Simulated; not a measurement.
# Sr2AgO2F: complex band structure, part 4 of 4

Wanted: the relaxed cell of Sr2AgO2F, its band edges and its decay constants. It is built by putting Ag for Cu, F for Br in the Sr2CuBrO2 structure of space group R-3m, with the volume rescaled by atomic radii. The parent structure comes from the Materials Project.

LDA DFT, plane waves, PAW files (the session's first sound run).

So far, gap on the k-mesh (eV): 2.64 in steps 3, 6 and 8.

The structure was built from a prototype and need not be the compound's stable phase.

## (9) A check of the settings: output.transmission.temperature = 150.0

This step: LDA DFT, plane waves, PAW files; complex bands by layer matching along the plane's normal; changed: output.transmission.temperature = 150.0.

This run repeats an earlier one, its twin (the complex run, plane (001)), with one setting changed (output.transmission.temperature; files written aside). It is meant to test how the leads' temperature enters. Where the input is shown as a difference, that is against the step before, not the twin.

input.yaml reads:

```yaml
crystal:
  lattice:
    - [3.836951653, 0.0, 0.0]
    - [1.918475826, 3.322897604, 0.0]
    - [1.918475826, 1.107632535, 8.465316594]
  atoms:
    - { symbol: Sr, position: [0.7276309545, 0.7276309545, 0.8171071365] }
    - { symbol: Sr, position: [0.2723690455, 0.2723690455, 0.1828928635] }
    - { symbol: Ag, position: [0.5, 0.5, 0.5] }
    - { symbol: F, position: [0.0, 0.0, 0.0] }
    - { symbol: O, position: [0.5783077503, 0.5783077503, 0.2650767491] }
    - { symbol: O, position: [0.4216922497, 0.4216922497, 0.7349232509] }
kpoints:
  mp_grid: { grid: [8, 8, 8] }
scf:
  occupations: { method: fixed }
hamiltonian:
  xc: lda
output:
  eigenvalues: true
  transmission:
    leads: [[0, 0]]
    kpoints: [[0.0, 0.0], [-0.5, 0.0], [0.5, 0.0]]
    e_range: [-1.0, 3.64]
    de: 0.09
    temperature: 150.0
```

Started as:

```console
$ dft run input.yaml --threads 2 --pin off --max-ram 4096MiB --backend cpu --events-out ev --progress --plain --runs-dir out
```

Numbers of over 12 decimals in the logs are rounded to 6 here.

Output:

```text
[...]
Crystal: 6 atoms, lattice volume = 107.931 Å³
Basis set: ecut = 420 eV, 2093 PW (Γ)
Bands: 35, of which v1, the nominal top of the filled ones, is band 29 counted from 1 (28 counted from 0)
Symmetry: 12 space group operations
[...]
k-points: 65 of 512
[...]
SCF iter   1: F=—  HF=-16257.585182 eV  |F-HF|=—  |Δ(HF+E_count)|=         —  Δρ=1.57e-2  dr2=2.36e-1  ethr=1.77e-3  ⟨swp⟩=5.2  Hψ=9349  notcnv=0  defer=175
[...]
SCF iter   8: F=-16257.528080 eV  HF=-16257.528080 eV  |F-HF|=6.14e-9  |Δ(HF+E_count)|=   4.05e-8  Δρ=5.66e-6  dr2=2.58e-8  ethr=1.72e-10  ⟨swp⟩=12.1  Hψ=10792  notcnv=0
SCF 1 converged in 8 iterations: F = -16257.528080 eV  dr2 = 2.58e-8
[...]
transmission: 13 of 39 steps passed
transmission: 26 of 39 steps passed
transmission: 39 of 39 steps passed
SCF converged after 8 iterations
Free energy (F): -16257.528080 eV
[...]
Internal energy: -16257.528080 eV  (E = F + TS)
E sigma→0 (E₀):  -16257.528080 eV
Fermi energy:    7.126362 eV
[...]
--- Band table (eV; the first three rows and the last of 65) ---
  k-point 0: bands = [... 25 lower, 5.5488, 5.5488, 6.6036, 6.6036, 9.7653, 12.4971, 12.7477, 13.6473, ... 2 higher]
  k-point 1: bands = [... 25 lower, 5.5255, 5.5255, 6.6181, 6.6181, 9.8192, 12.1066, 13.0439, 13.6337, ... 2 higher]
  k-point 2: bands = [... 25 lower, 5.4703, 5.4703, 6.6515, 6.6515, 9.9808, 11.5955, 13.2639, 13.6021, ... 2 higher]
  k-point 64: bands = [... 25 lower, 5.8127, 6.8434, 7.0494, 7.0704, 10.8996, 11.8633, 12.7086, 13.1149, ... 2 higher]
--- Transmission ---
  basis      : 109 plane waves across, 13 finite elements along
  points     : 3, as listed
[...]
channels       : 0.000000e0 a spin
[...]
slowest decay  : 0.4464 /Å at (0.0000, 0.0000)
```

It took 20 s on 2 threads of Arm Neoverse V2, shared host; peak memory 0.46 GiB; 29 s of CPU time.

K parallel (0, 0); values up to 1.5 1/Å, a degenerate pair printed once or twice; energies at which all values exceed this have no row. The Im kz of the slowest decaying states by energy, zero at the highest filled level on the SCF mesh:

```
energy (eV)  decay 1 (Å⁻¹)  decay 2 (Å⁻¹)  decay 3 (Å⁻¹)  decay 4 (Å⁻¹)
      -1.00          0.280          0.458           1.04           1.21
      -0.82          0.267          0.467           1.04           1.20
      -0.64          0.207          0.474           1.04           1.19
      -0.46          0.479           1.04           1.18              -
      -0.28          0.277          0.482           1.04           1.17
      -0.10          0.373          0.483           1.04           1.17
      -0.01          0.407          0.483           1.04           1.16
       0.08          0.436          0.483           1.04           1.16
       0.26          0.481          0.483           1.04           1.15
       0.44          0.479          0.522           1.04           1.14
       0.62          0.475          0.554           1.03           1.13
       0.80          0.470          0.581           1.03           1.11
       0.98          0.463          0.605           1.02           1.10
       1.16          0.456          0.625           1.02           1.09
       1.43          0.441          0.651           1.01           1.07
       1.61          0.430          0.665           1.01           1.06
       1.79          0.416          0.677           1.00           1.05
       1.97          0.346          0.453          0.688           1.00
       2.15          0.286          0.474          0.696          0.996
       2.33          0.224          0.487          0.703          0.992
       2.51          0.144          0.495          0.707          0.988
       2.69          0.501          0.710          0.977          0.984
       2.87          0.505          0.712          0.961          0.981
       3.05          0.508          0.711          0.944          0.978
       3.23          0.511          0.709          0.927          0.975
       3.41         0.0218          0.512          0.705          0.910
       3.59         0.0244          0.512          0.699          0.891
```

K parallel (-0.5, 0); values up to 1.5 1/Å, a degenerate pair printed once or twice; energies at which all values exceed this have no row. The Im kz of the slowest decaying states by energy, zero at the highest filled level on the SCF mesh:

| energy (eV) | decay 1 (Å⁻¹) | decay 2 (Å⁻¹) | decay 3 (Å⁻¹) | decay 4 (Å⁻¹) |
| --- | --- | --- | --- | --- |
| -1.0000 | 0.291 | 0.353 | 0.371 | 0.948 |
| -0.7300 | 0.242 | 0.367 | 0.470 | 0.966 |
| -0.4600 | 0.343 | 0.485 | 0.947 | 1.24 |
| -0.2800 | 0.276 | 0.288 | 0.459 | 0.931 |
| -0.0100 | 0.182 | 0.397 | 0.904 | 1.28 |
| 0.2600 | 0.393 | 0.471 | 0.527 | 0.873 |
| 0.5300 | 0.476 | 0.535 | 0.632 | 0.763 |
| 0.7100 | 0.514 | 0.610 | 0.637 | 0.678 |
| 0.9800 | 0.561 | 0.595 | 0.731 | 0.957 |
| 1.2500 | 0.570 | 0.596 | 0.771 | 0.960 |
| 1.5200 | 0.545 | 0.619 | 0.803 | 0.956 |
| 1.7900 | 0.519 | 0.635 | 0.830 | 0.949 |
| 1.9700 | 0.500 | 0.643 | 0.846 | 0.942 |
| 2.2400 | 0.468 | 0.649 | 0.866 | 0.931 |
| 2.5100 | 0.429 | 0.649 | 0.886 | 0.918 |
| 2.7800 | 0.376 | 0.645 | 0.904 | 0.904 |
| 2.9600 | 0.316 | 0.640 | 0.894 | 0.917 |
| 3.2300 | 0.212 | 0.351 | 0.627 | 0.879 |
| 3.5000 | 0.271 | 0.388 | 0.609 | 0.862 |

K parallel (0.5, 0); values up to 1.5 1/Å, a degenerate pair printed once or twice; energies at which all values exceed this have no row. Table of Im kz of the slowest decaying states by energy, zero at the highest filled level on the SCF mesh:

```
energy (eV)  decay 1 (Å⁻¹)  decay 2 (Å⁻¹)  decay 3 (Å⁻¹)  decay 4 (Å⁻¹)
    -1.0000          0.291          0.353          0.371          0.948
    -0.7300          0.242          0.367          0.470          0.966
    -0.4600          0.343          0.485          0.947           1.24
    -0.2800          0.276          0.288          0.459          0.931
    -0.0100          0.182          0.397          0.904           1.28
     0.2600          0.393          0.471          0.527          0.873
     0.5300          0.476          0.535          0.632          0.763
     0.7100          0.514          0.610          0.637          0.678
     0.9800          0.561          0.595          0.731          0.957
     1.2500          0.570          0.596          0.771          0.960
     1.5200          0.545          0.619          0.803          0.956
     1.7900          0.519          0.635          0.830          0.949
     1.9700          0.500          0.643          0.846          0.942
     2.2400          0.468          0.649          0.866          0.931
     2.5100          0.429          0.649          0.886          0.918
     2.7800          0.376          0.645          0.904          0.904
     2.9600          0.316          0.640          0.894          0.917
     3.2300          0.212          0.351          0.627          0.879
     3.5000          0.271          0.388          0.609          0.862
```

The temperature enters the conductance and not T(E) itself. No conductance was computed here for it to change.

## (10) Outcome

| Quantity | Value |
| --- | --- |
| band gap | 2.64 eV |
| least decay constant at mid-gap, normal to (001) | 0.446 Å⁻¹ |
| least decay constant on a mesh, normal to (001) | 0.448 Å⁻¹ |
| least decay constant, JTH files | 0.447 Å⁻¹ |

With LDA, the slowest decay at the wavevectors tried is κ = 0.446 Å⁻¹, normal to (001). Through such a film the transmission near mid-gap falls as exp(−2κd), a factor of ten every 2.6 Å. A free electron under a barrier of half the gap would need a mass of 0.58 mₑ to decay at this rate. With JTH files the gap goes from 2.64 to 2.64 eV and the decay constant, over the first 2 listed wavevectors, from 0.446 to 0.447 Å⁻¹. The compound is made up by substitution; its stability against other phases and against distortions of the cell's symmetry was not tested. A semilocal functional narrows gaps, so real decay constants are likely larger.

[Logs are printed without paths, hosts, clocks, repeated set-up lines and the standing remarks that a program may print on its own settings, such as how far it seeks lower states.]

[Hosts, paths, dates, database ids (printed as entryN), source tags and the programs' standing remarks are cut or masked in the printed files.]

[New means built here by substitution; the compound itself may be known and measured.]
